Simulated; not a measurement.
# Deformation potentials of TiO2 (Anatase) by GW

Does the cheap functional get the change of gap under strain right for TiO2 (Anatase)?

Main program and level: unnamed code; a semilocal functional, HSE06 and G0W0, plane waves, PAW.

## Step 1: Set-up

Symmetry: I4_1/amd, No. 141, tetragonal system. The conventional cell has a = 3.784 Å, b = 3.784 Å, c = 9.515 Å, α = 90.00°, β = 90.00°, γ = 90.00°. Ti has 6 O at 1.93 to 1.99 Å nearest. Nearest to O lie 3 Ti at 1.93 to 1.99 Å. Farther neighbours and most contacts between anions are not listed.

The cell is from the Crystallography Open Database; the positions were relaxed with PBE. The default PAW set here is soft_2. Its files were made with PBE.

## Step 2: Unstrained: PBE

This step: DFT, PBE, plane waves, PAW.

Input file input.yaml:

```yaml
crystal:
  lattice:
    - [-1.8921, 1.8921, 4.7573]
    - [1.8921, -1.8921, 4.7573]
    - [1.8921, 1.8921, -4.7573]
  atoms:
    - { symbol: Ti, position: [0.0, 0.0, 0.0] }
    - { symbol: Ti, position: [0.75, 0.25, 0.5] }
    - { symbol: O, position: [0.2087892117, 0.2087892117, 0.0] }
    - { symbol: O, position: [0.9587892117, 0.4587892117, 0.5] }
    - { symbol: O, position: [0.5412107883, 0.0412107883, 0.5] }
    - { symbol: O, position: [0.7912107883, 0.7912107883, 0.0] }
kpoints:
  mp_grid: { grid: [8, 8, 8] }
  band_path:
    path:
      - [0.0, 0.0, 0.0]
      - [0.0, 0.0, 0.5]
      - [0.25, 0.25, 0.25]
      - [0.0, 0.5, 0.0]
      - [0.5, 0.5, -0.5]
      - [0.28954641, 0.71045359, -0.28954641]
      - [-0.28954641, 0.28954641, 0.28954641]
      - [-0.07909283, 0.07909283, 0.5]
      - [0.0, 0.0, 0.45]
      - [0.25, 0.25, -0.25]
    npoints: 1
hamiltonian:
  xc: pbe
scf:
  occupations: { method: fermi_dirac, width: 0.02 }
  n_extra_bands: 6
output:
  eigenvalues: true
```

Launch:

```
$ dft run input.yaml --threads 3 --pin off --max-ram 92160MiB --backend cuda --events-out ev --progress --plain --runs-dir out --devices 1 --max-vram 13GiB  # rebuilt from the run's record
```

Numbers of over 12 decimals in the logs are rounded to 6 here.

What it wrote:

```text
basis.fft_grid_basis auto: the FFT boxes are laid along the combinations [[1, 0, 1], [0, 1, 1], [0, 0, 1]] of the cell's own vectors, 3.784, 3.784 and 5.458 Å long. The dense box has 27×27×40 points. Along the cell's own vectors, as sized, it would have 40×40×40, 2.19 times as many. Of the 16 symmetry operations that the crystal satisfies within crystal.symmetry.tolerance (time reversal apart; of a slab, those that k [...]
scf.n_extra_bands = 6 over 24 filled bands (N_el = 48.0): the run solves 30 bands
GPUs: using 1 of 1 available (devices: 1).
Engine: dft, x86_64-unknown-linux-gnu
Pseudopotentials: kind: paw
Pseudopotential: Ti, paw, valence charge 12, recommended cutoff 420 eV (normal), Ti.paw
Pseudopotential: O, paw, valence charge 6, recommended cutoff 420 eV (normal), O.paw
Functional definition: PBE
  parameter kappa = 0.804
  parameter beta = 0.066725
  exchange = pbe_x(kappa = kappa, mu = beta*pi^2/3)
  correlation = pbe_c(beta = beta)
device memory: the entry about to start is reckoned to put 2.2 GiB on a device that reports 41.7 GiB free (of which the cap on the GPU budget leaves the run 13.0 GiB)
GPU FFT provider: cuFFT
GPU libraries: cuBLAS 13.8.2, cuFFT 12.4.0, cuSOLVER 12.3.4
Crystal: 6 atoms, lattice volume = 68.125 Å³
Basis set: ecut = 420 eV, 1315 PW (Γ), FFT grids on a1+a3, a2+a3, a3
Bands: 30, of which v1, the nominal top of the filled ones, is band 24 counted from 1 (23 counted from 0)
Symmetry: 16 space group operations
Space group: I41/amd (ITA 141), of the structure as read, at distance tolerance 4.1e-5 Å
k-points: 59 of 512
Non-local potential: Ti, projectors of the file, l = 0: 3, l = 1: 2, l = 2: 3, l = 3: 1
Non-local potential: O, projectors of the file, l = 0: 2, l = 1: 2, l = 2: 1
PAW form: soft (Blöchl's): semilocal exchange-correlation on the pseudo side does not see the compensation charge
PAW one-centre angular grid: Ti, 590 points (default); XC on 64 Gauss nodes
PAW one-centre angular grid: O, 110 points (default); XC on 64 Gauss nodes
Initial density: superposition of atomic densities (neutral atoms: chi_scale 0, normalization atom), corrected by the library's trained network
Initial wavefunctions: pseudopotential atomic-orbital guess
GPU buffer pool allocated for 29160 grid points (all kernels)
GPU transforms: local potential and band sums: pruned to the plane-wave sphere, on 25×25×40
Functional: x = pbe(κ = 0.804, μ = 0.219515), c = pbe(β = 0.066725)
SCF iter   1: F=—  HF=-7277.470589 eV  |F-HF|=—  |Δ(HF+E_count)|=         —  Δρ=3.41e-3  dr2=3.10e-3  ethr=1.77e-3  ⟨swp⟩=6.0  Hψ=7411  notcnv=0
preconditioner: auto → none  [insulator: Δε(μ)=2.157 eV  Ē_g=9.655 eV  σ=0.020 eV  W_gap=1.00  n_scr=14 (ndim 8)  ℏωp=25.4 eV  f_vac=0.101  D(μ)=0.00/eV (n_scr^D=0)  ε∞_Penn≈7.9]
SCF iter   2: F=—  HF=-7277.472219 eV  |F-HF|=—  |Δ(HF+E_count)|=   1.63e-3  Δρ=2.63e-3  dr2=3.54e-3  ethr=6.47e-6  ⟨swp⟩=3.0  Hψ=3868  notcnv=0  defer=118
SCF iter   3: F=—  HF=-7277.472175 eV  |F-HF|=—  |Δ(HF+E_count)|=   4.41e-5  Δρ=1.45e-3  dr2=9.75e-4  ethr=6.47e-6  ⟨swp⟩=2.0  Hψ=2826  notcnv=0  defer=118
SCF iter   4: F=—  HF=-7277.472369 eV  |F-HF|=—  |Δ(HF+E_count)|=   1.94e-4  Δρ=6.02e-4  dr2=1.58e-4  ethr=2.03e-6  ⟨swp⟩=2.2  Hψ=2045  notcnv=0  defer=118
SCF iter   5: F=—  HF=-7277.472211 eV  |F-HF|=—  |Δ(HF+E_count)|=   1.58e-4  Δρ=1.18e-4  dr2=5.41e-6  ethr=3.28e-7  ⟨swp⟩=2.0  Hψ=2198  notcnv=0  defer=118
SCF iter   6: F=—  HF=-7277.472286 eV  |F-HF|=—  |Δ(HF+E_count)|=   7.53e-5  Δρ=1.24e-5  dr2=6.09e-8  ethr=2.08e-10  ⟨swp⟩=5.4  Hψ=6626  notcnv=0
SCF iter   7: F=-7277.472286 eV  HF=-7277.472286 eV  |F-HF|=2.26e-10  |Δ(HF+E_count)|=   3.60e-8  Δρ=1.06e-6  dr2=3.88e-10  ethr=1.27e-10  ⟨swp⟩=1.0  Hψ=4921  notcnv=0
SCF 1 converged in 7 iterations: F = -7277.472286 eV  dr2 = 3.88e-10
[...]
device memory: the entry about to start is reckoned to put 1.1 GiB on a device that reports 42.8 GiB free (of which the cap on the GPU budget leaves the run 13.0 GiB)
NSCF: frozen V_eff on 10 k-points
SCF converged after 7 iterations
Free energy (F): -7277.472286 eV
Harris-Foulkes:  -7277.472286 eV  (|F-HF|=2.26e-10)
Internal energy: -7277.472286 eV  (E = F + TS)
E sigma→0 (E₀):  -7277.472286 eV
Fermi energy:    8.403650 eV
--- Per-component energies (eV) ---
  E_band       = -455.272979
  E_kinetic    = 1248.216216
  E_local      = -3564.324090  (includes V_loc(G=0)·N_el)
  E_nonlocal   = 196.542694
  E_hartree    = 1382.322567
  E_xc         = -492.906641
  E_vxc        = -624.229976  (∫ρ·V_xc dr)
  E_paw        = -2722.267345  (= ΣΔE_a)
  E_vpaw       = -476.132510  (= ΣTr[D̂ρ^β])
  E_aug_tail   = 0.010046  (compensation charges beyond the density's cutoff)
  E_ewald      = -3325.065732
  E_smearing   = -0.000000  (= −TS)
  E_closure    = 0.000000  (closes the sum)
  Σ components = -7277.472286   (vs F -7277.472286, Δ=0.00e0)
--- Band table (eV; the first three rows and the last of 59) ---
  k-point 0: bands = [... 20 lower, 6.5717, 6.5717, 6.8599, 6.8599, 9.4509, 10.1900, 11.2995, 11.2995, ... 2 higher]
  k-point 1: bands = [... 20 lower, 6.2392, 6.2552, 6.6204, 7.0277, 10.0672, 10.2718, 10.7519, 11.0916, ... 2 higher]
  k-point 2: bands = [... 20 lower, 5.5013, 6.3916, 6.7216, 7.0882, 10.3207, 10.4636, 10.8433, 11.0668, ... 2 higher]
  k-point 58: bands = [... 20 lower, 6.0626, 6.0626, 7.2052, 7.2052, 9.8076, 9.8076, 11.1043, 11.1043, ... 2 higher]
```

Elapsed: 6.5 s, on 1 × NVIDIA H100 80GB HBM3 (shared by 6 runs) with 3 threads of AMD EPYC 7R13 (Zen 3), shared host; peak memory 0.94 GiB; 7 s of CPU time.

This step gave:

```yaml
gap: 2.097 eV
valence_top_at: k = (0.000, 0.000, 0.450)
conduction_bottom_at: Γ
least_direct_gap: 2.459 eV
```

The gap is indirect, with the least direct gap 0.36 eV higher.

## Step 3: Unstrained: G0W0

G0W0 replaces the xc potential by the self-energy, built once from these orbitals. Only a window of levels is corrected, while the sums run over the empty bands that the input names.

This step: G0W0 on PBE, plane waves, PAW.

input.yaml, the sections that differ from step 2:

```yaml
kpoints:
  mp_grid: { grid: [6, 6, 6] }
scf:
  occupations: { method: fixed }
gw:
  n_empty_bands: 256
  ecut_chi: 140
  qp_bands: [v2, c2]
  qp_kpoints: band_edges
  screening: { model: contour_deformation }
# crystal, hamiltonian: as in step 2
# output: removed
```

What it wrote:

```text
GPUs: using 1 of 1 available (devices: 1).
[...]
GPU FFT provider: cuFFT
GPU libraries: cuBLAS 13.8.2, cuFFT 12.4.0, cuSOLVER 12.3.4
Crystal: 6 atoms, lattice volume = 68.125 Å³
Basis set: ecut = 420 eV, 1315 PW (Γ)
Bands: 30, of which v1, the nominal top of the filled ones, is band 24 counted from 1 (23 counted from 0)
Symmetry: 16 space group operations
[...]
k-points: 30 of 216
[...]
GPU buffer pool allocated for 64000 grid points (all kernels)
[...]
SCF iter   1: F=—  HF=-7277.470806 eV  |F-HF|=—  |Δ(HF+E_count)|=         —  Δρ=3.41e-3  dr2=3.15e-3  ethr=1.77e-3  ⟨swp⟩=4.1  Hψ=3412  notcnv=0  defer=78
[...]
SCF iter   6: F=-7277.472422 eV  HF=-7277.472422 eV  |F-HF|=8.07e-9  |Δ(HF+E_count)|=   2.42e-6  Δρ=1.06e-5  dr2=4.17e-8  ethr=2.08e-10  ⟨swp⟩=7.7  Hψ=3706  notcnv=0
SCF 1 converged in 6 iterations: F = -7277.472422 eV  dr2 = 4.17e-8
[...]
NSCF: frozen V_eff on 30 k-points, pencils in batches of 32, up to order 120
[...]
NSCF: frozen V_eff on 30 k-points
G₀W₀ screening: q 1/30
[... further progress lines ...]
[...]
SCF converged after 6 iterations
Free energy (F): -7277.472422 eV
[...]
Internal energy: -7277.472422 eV  (E = F + TS)
E sigma→0 (E₀):  -7277.472422 eV
Fermi energy:    7.309983 eV
[...]
--- Band table (eV; the first three rows and the last of 30) ---
  k-point 0: bands = [... 20 lower, 6.5718, 6.5718, 6.8600, 6.8600, 9.4510, 10.1901, 11.2996, 11.2996, ... 2 higher]
  k-point 1: bands = [... 20 lower, 5.9886, 6.1812, 6.6796, 7.0712, 10.2911, 10.3988, 10.5691, 11.0046, ... 2 higher]
  k-point 2: bands = [... 20 lower, 5.2665, 6.3640, 6.7654, 7.2354, 10.4094, 10.6667, 10.8275, 11.1559, ... 2 higher]
  k-point 29: bands = [... 20 lower, 6.0626, 6.0626, 7.2052, 7.2052, 9.8077, 9.8077, 11.1044, 11.1044, ... 2 higher]
--- G₀W₀: contour deformation, 7 samples at zero and on the imaginary axis and 1 off it, 216 q-points, 256 empty bands' worth ---
  eigenvalues of the whole cell's RPA ε∞ on this k-mesh (on a slab, of 1 + 4πα/V) = 6.0132, 6.6093, 6.6093; static W/v taken at q = 0 is 0.154661
  gw.qp_kpoints: band_edges: 22 of 30 stored k-points solved, in 1 pass; an edge of the gap read off the rows below is read off those points alone
    valence top: of the k-points left out ik 17 came nearest to being solved in a further pass, in band 23 (counted from 1, as in the quasiparticle table): it holds the edge there only if its correction is more favourable than any solved in that band by at least 0.516 eV; those differ by 0.100 eV
    conduction bottom: of the k-points left out ik 17 came nearest to being solved in a further pass, in band 25 (counted from 1, as in the quasiparticle table): it holds the edge there only if its correction is more favourable than any solved in that band by at least 0.515 eV; those differ by 0.149 eV
    ik  band        ε_KS         Σx   Σc(E_QP)       V_xc       Z   E_QP_lin       E_QP  E_QP is
     0    23      6.8600   -25.3253     4.6770   -20.3252  0.7008     6.5345     6.5369  root
     0    24      6.8600   -25.3253     4.6770   -20.3252  0.7008     6.5345     6.5369  root
     0    25      9.4510   -13.0911    -6.5445   -20.7955  0.7305    10.6370    10.6109  root
     0    26     10.1901   -13.4737    -7.4016   -22.1417  0.7100    11.4964    11.4565  root
     1    23      6.6796   -25.8720     4.6441   -20.8818  0.7107     6.3308     6.3334  root
     1    24      7.0712   -25.7333     4.6250   -20.7913  0.7080     6.7522     6.7543  root
     1    25     10.2911   -13.3743    -7.4577   -22.0992  0.7099    11.5985    11.5582  root
     1    26     10.3988   -14.3166    -6.4654   -21.9311  0.7105    11.5789    11.5480  root
[...]
29    23      7.2052   -26.1384     4.4900   -21.3666  0.7137     6.9220     6.9235  root
    29    24      7.2052   -26.1384     4.4900   -21.3666  0.7137     6.9220     6.9235  root
    29    25      9.8077   -13.2475    -6.9526   -21.4138  0.7212    11.0537    11.0214  root
    29    26      9.8077   -13.2475    -6.9526   -21.4138  0.7212    11.0537    11.0214  root
```

Wall time 56 s (1 × NVIDIA H100 80GB HBM3 (shared by 6 runs) with 3 threads); peak memory 1.6 GiB; 90 s of CPU time.

This step gave:

```yaml
bands_summed: 280
rpa_eps_infinity_on_this_mesh_eigenvalues: 6.013, 6.609, 6.609
plane_waves_in_the_screening_matrix: 269
q_points_in_the_mesh: 216
g0w0_gap_on_the_mesh: 3.584 eV
k_of_the_valence_top: 0, 0, -0.5
k_of_the_conduction_bottom: 0, 0, 0
starting_gap_on_the_mesh: 2.141 eV
z_at_the_valence_top: 0.7080
z_at_the_conduction_bottom: 0.7305
least_direct_g0w0_gap_on_the_computed_points: 3.941 eV
```

The gap on the mesh goes from 2.14 eV to 3.58 eV, a correction of +1.44 eV. Between the two edge states, bare exchange in place of the xc potential would open the gap by 12.58 eV, and correlation takes back 11.14 eV. The start differs from the 2.10 eV found before because this mesh misses an edge.

## Step 4: Unstrained: HSE06

The screened hybrid is the usual rung above semilocal functionals: a quarter of exact exchange, cut off beyond a few ångström.

This step: DFT, HSE06, plane waves, PAW.

Edit input.yaml of step 3 so:

```diff
@@ -14,11 +14,21 @@
   mp_grid: { grid: [6, 6, 6] }
+  band_path:
+    path:
+      - [0.0, 0.0, 0.0]
+      - [0.0, 0.0, 0.5]
+      - [0.25, 0.25, 0.25]
+      - [0.0, 0.5, 0.0]
+      - [0.5, 0.5, -0.5]
+      - [0.28954641, 0.71045359, -0.28954641]
+      - [-0.28954641, 0.28954641, 0.28954641]
+      - [-0.07909283, 0.07909283, 0.5]
+      - [0.0, 0.0, 0.45]
+      - [0.25, 0.25, -0.25]
+    npoints: 1
 hamiltonian:
-  xc: pbe
+  xc: hse06
 scf:
   occupations: { method: fixed }
-gw:
-  n_empty_bands: 256
-  ecut_chi: 140
-  qp_bands: [v2, c2]
-  qp_kpoints: band_edges
-  screening: { model: contour_deformation }
+  n_extra_bands: 6
+output:
+  eigenvalues: true
```

What it wrote:

```text
[...]
GPUs: using 1 of 1 available (devices: 1).
[...]
davidson cushion auto → on  (no smearing: the cushion is to keep the highest requested band from converging to the state above it; pin scf.eigensolver.cushion to override)
[...]
GPU FFT provider: cuFFT
GPU libraries: cuBLAS 13.8.2, cuFFT 12.4.0, cuSOLVER 12.3.4
Crystal: 6 atoms, lattice volume = 68.125 Å³
Basis set: ecut = 420 eV, 1315 PW (Γ), FFT grids on a1+a3, a2+a3, a3
Bands: 30, of which v1, the nominal top of the filled ones, is band 24 counted from 1 (23 counted from 0)
Symmetry: 16 space group operations
[...]
k-points: 30 of 216
[...]
GPU buffer pool allocated for 29160 grid points (all kernels)
[...]
SCF iter   1: F=—  HF=-7277.479469 eV  |F-HF|=—  |Δ(HF+E_count)|=         —  Δρ=3.54e-3  dr2=3.87e-3  ethr=1.77e-3  ⟨swp⟩=5.2  Hψ=3822  notcnv=0
[...]
SCF iter   4: F=-7277.482487 eV  HF=-7277.482479 eV  |F-HF|=7.76e-6  |Δ(HF+E_count)|=   1.47e-4  Δρ=4.58e-4  dr2=6.95e-5  ethr=1.47e-7  ⟨swp⟩=3.2  Hψ=4089  notcnv=0
SCF 1 stopped early in 4 iterations: F = -7277.482487 eV  dr2 = 6.95e-5
[...]
GPU FFT provider: cuFFT
GPU libraries: cuBLAS 13.8.2, cuFFT 12.4.0, cuSOLVER 12.3.4
[...]
GPU buffer pool allocated for 29160 grid points (all kernels)
[...]
Exchange kernel: α = 0.2500, screened, ω = 0.2079 Å⁻¹, Wigner–Seitz truncation, v(0) = 1046.7034 eV·Å³, q-mesh 6×6×6, nearest image of the exchange supercell L = 22.71 Å, pair-density grid 24×24×32, without the augmentation charges, whose exchange is taken in its separable form by FFT convolution over the k-point mesh (the finest that the files' search goes to), smooth part of the exact exchange by density-matrix convolution in up to 5.16 GiB of GPU memory as planned if the GPU has room (build and FFT work areas not counted)
Frozen-core exchange: fock
SCF iter   1: F=—  HF=-7276.248080 eV  |F-HF|=—  |Δ(HF+E_count)|=         —  Δρ=3.34e-2  dr2=1.05e0  ethr=1.45e-6  ⟨swp⟩=7.0  Hψ=5263  notcnv=0
[...]
SCF iter   6: F=-7276.002062 eV  HF=-7276.002083 eV  |F-HF|=2.14e-5  |Δ(HF+E_count)|=   5.47e-4  Δρ=2.31e-4  dr2=3.21e-5  ethr=2.48e-7  ⟨swp⟩=3.8  Hψ=2818  notcnv=0
SCF 2 stopped early in 6 iterations: F = -7276.002062 eV  dr2 = 3.21e-5
[...]
hybrid outer 1: dexx = +5.325e-2 eV, tail = 2.07e-4 eV
GPU FFT provider: cuFFT
GPU libraries: cuBLAS 13.8.2, cuFFT 12.4.0, cuSOLVER 12.3.4
GPU buffer pool allocated for 29160 grid points (all kernels)
[...]
Frozen-core exchange: fock
SCF iter   1: F=—  HF=-7276.000887 eV  |F-HF|=—  |Δ(HF+E_count)|=         —  Δρ=2.09e-4  dr2=2.92e-5  ethr=2.16e-6  ⟨swp⟩=3.0  Hψ=2204  notcnv=0
[...]
SCF iter   4: F=-7276.000886 eV  HF=-7276.000886 eV  |F-HF|=3.66e-9  |Δ(HF+E_count)|=   9.11e-8  Δρ=4.57e-6  dr2=2.27e-8  ethr=5.74e-10  ⟨swp⟩=3.0  Hψ=2278  notcnv=0
SCF 3 converged in 4 iterations: F = -7276.000886 eV  dr2 = 2.27e-8
[...]
hybrid outer 2: dexx = +5.577e-6 eV, tail = 9.63e-8 eV, Δε = 5.38e-3 eV (about 1.43e-4 eV left of the loop's levels)
[...]
hybrid SCF converged: 2 outer / 10 inner (+4 warm-up), last move |dexx| = 5.58e-6 eV, tail = 9.63e-8 eV
Stability not checked: this state was not tested for a lower state beside it, because the functional holds exact exchange (a hybrid, or Hartree-Fock), whose exchange loop this test does not read (fock_operator; see scf.lower_state_search)
Free energy (F): -7276.000886 eV
Frozen-core exchange: fock
[...]
Internal energy: -7276.000886 eV  (E = F + TS)
E sigma→0 (E₀):  -7276.000886 eV
Fermi energy:    6.307521 eV
[...]
--- Band table (eV; the first three rows and the last of 30) ---
  k-point 0: bands = [... 20 lower, 5.5287, 5.5287, 5.8323, 5.8323, 9.9412, 10.8052, 11.9877, 11.9877, ... 2 higher]
  k-point 1: bands = [... 20 lower, 4.8575, 5.0998, 5.6098, 6.0519, 10.9187, 10.9462, 11.1504, 11.6692, ... 2 higher]
  k-point 2: bands = [... 20 lower, 4.0507, 5.2926, 5.7112, 6.2327, 11.0363, 11.2548, 11.5043, 11.8496, ... 2 higher]
  k-point 29: bands = [... 20 lower, 4.9200, 4.9200, 6.2030, 6.2030, 10.3574, 10.3574, 11.8604, 11.8604, ... 2 higher]
```

It took 33 s on 1 × NVIDIA H100 80GB HBM3 (shared by 6 runs) with 3 threads; peak memory 1.8 GiB.

Numbers from this step:

```
gap                     : 3.584 eV
valence top at          : k = (0.000, 0.000, 0.450)
conduction bottom at    : Γ
least direct gap        : 3.975 eV
exact-exchange fraction : 0.25
```

The gap stands +1.49 eV against PBE.

## Step 5: Hydrostatic +4.0 %: PBE

This step: DFT, PBE, plane waves, PAW.

The cell differs from the one that the last finished run ended in (a 5.458 → 5.677 Å, b 5.458 → 5.677 Å, c 5.458 → 5.677 Å).

Input file input.yaml:

```yaml
crystal:
  lattice:
    - [-1.967784, 1.967784, 4.947592]
    - [1.967784, -1.967784, 4.947592]
    - [1.967784, 1.967784, -4.947592]
  atoms:
    - { symbol: Ti, position: [0.0, 0.0, 0.0] }
    - { symbol: Ti, position: [0.75, 0.25, 0.5] }
    - { symbol: O, position: [0.2037256247, 0.2037256247, 0.0] }
    - { symbol: O, position: [0.9537256247, 0.4537256247, 0.5] }
    - { symbol: O, position: [0.5462743753, 0.0462743753, 0.5] }
    - { symbol: O, position: [0.7962743753, 0.7962743753, 0.0] }
kpoints:
  mp_grid: { grid: [8, 8, 8] }
  band_path:
    path:
      - [0.0, 0.0, 0.0]
      - [0.0, 0.0, 0.5]
      - [0.25, 0.25, 0.25]
      - [0.0, 0.5, 0.0]
      - [0.5, 0.5, -0.5]
      - [0.28954641, 0.71045359, -0.28954641]
      - [-0.28954641, 0.28954641, 0.28954641]
      - [-0.07909283, 0.07909283, 0.5]
      - [0.0, 0.0, 0.45]
      - [0.25, 0.25, -0.25]
    npoints: 1
hamiltonian:
  xc: pbe
scf:
  occupations: { method: fermi_dirac, width: 0.02 }
  n_extra_bands: 6
output:
  eigenvalues: true
```

What it wrote:

```text
[...]
GPUs: using 1 of 1 available (devices: 1).
[...]
GPU FFT provider: cuFFT
GPU libraries: cuBLAS 13.8.2, cuFFT 12.4.0, cuSOLVER 12.3.4
Crystal: 6 atoms, lattice volume = 76.632 Å³
Basis set: ecut = 420 eV, 1517 PW (Γ), FFT grids on a1+a3, a2+a3, a3
Bands: 30, of which v1, the nominal top of the filled ones, is band 24 counted from 1 (23 counted from 0)
Symmetry: 16 space group operations
[...]
k-points: 59 of 512
[...]
GPU buffer pool allocated for 29160 grid points (all kernels)
[...]
SCF iter   1: F=—  HF=-7277.170628 eV  |F-HF|=—  |Δ(HF+E_count)|=         —  Δρ=2.94e-3  dr2=1.90e-3  ethr=1.77e-3  ⟨swp⟩=6.0  Hψ=7232  notcnv=0
[...]
SCF iter   7: F=-7277.173346 eV  HF=-7277.173346 eV  |F-HF|=1.14e-8  |Δ(HF+E_count)|=   4.11e-7  Δρ=3.65e-6  dr2=8.96e-9  ethr=2.08e-10  ⟨swp⟩=6.2  Hψ=4925  notcnv=0
SCF 1 converged in 7 iterations: F = -7277.173346 eV  dr2 = 8.96e-9
[...]
SCF converged after 7 iterations
Free energy (F): -7277.173346 eV
[...]
Internal energy: -7277.173346 eV  (E = F + TS)
E sigma→0 (E₀):  -7277.173346 eV
Fermi energy:    6.787810 eV
[...]
--- Band table (eV; the first three rows and the last of 59) ---
  k-point 0: bands = [... 20 lower, 5.1034, 5.1034, 5.5051, 5.5051, 7.7743, 8.3641, 9.4560, 9.4560, ... 2 higher]
  k-point 1: bands = [... 20 lower, 4.8188, 4.9285, 5.1851, 5.6128, 8.2654, 8.4306, 8.9470, 9.1998, ... 2 higher]
  k-point 2: bands = [... 20 lower, 4.1012, 4.9108, 5.3188, 5.6492, 8.4620, 8.6086, 8.8994, 9.1341, ... 2 higher]
  k-point 58: bands = [... 20 lower, 4.7202, 4.7202, 5.7553, 5.7553, 8.0608, 8.0608, 9.1493, 9.1493, ... 2 higher]
```

Run time: 5.1 s. Hardware: 1 × NVIDIA H100 80GB HBM3 (shared by 6 runs) with 3 threads; peak memory 0.94 GiB.

This step gave:

```
gap                  : 1.996 eV
valence top at       : k = (0.000, 0.000, 0.450)
conduction bottom at : Γ
least direct gap     : 2.191 eV
```

The gap is indirect, with the least direct gap 0.19 eV higher.

[end of part 1 of 3]

[Paths, hosts, dates, memory and timing lines, banners, echoed tables and standing remarks are left out of the program output.]

[Logs are printed without paths, hosts, clocks, repeated set-up lines and the standing remarks that a program may print on its own settings, such as how far it seeks lower states.]

[Runs of the session that timed out or met a known fault of the program may be left out.]

[Cells called generated may have been cut or substituted from an entry of the Crystallography Open Database or the Materials Project.]

[Hosts, paths, dates, database ids (printed as entryN), source tags and the programs' standing remarks are cut or masked in the printed files.]
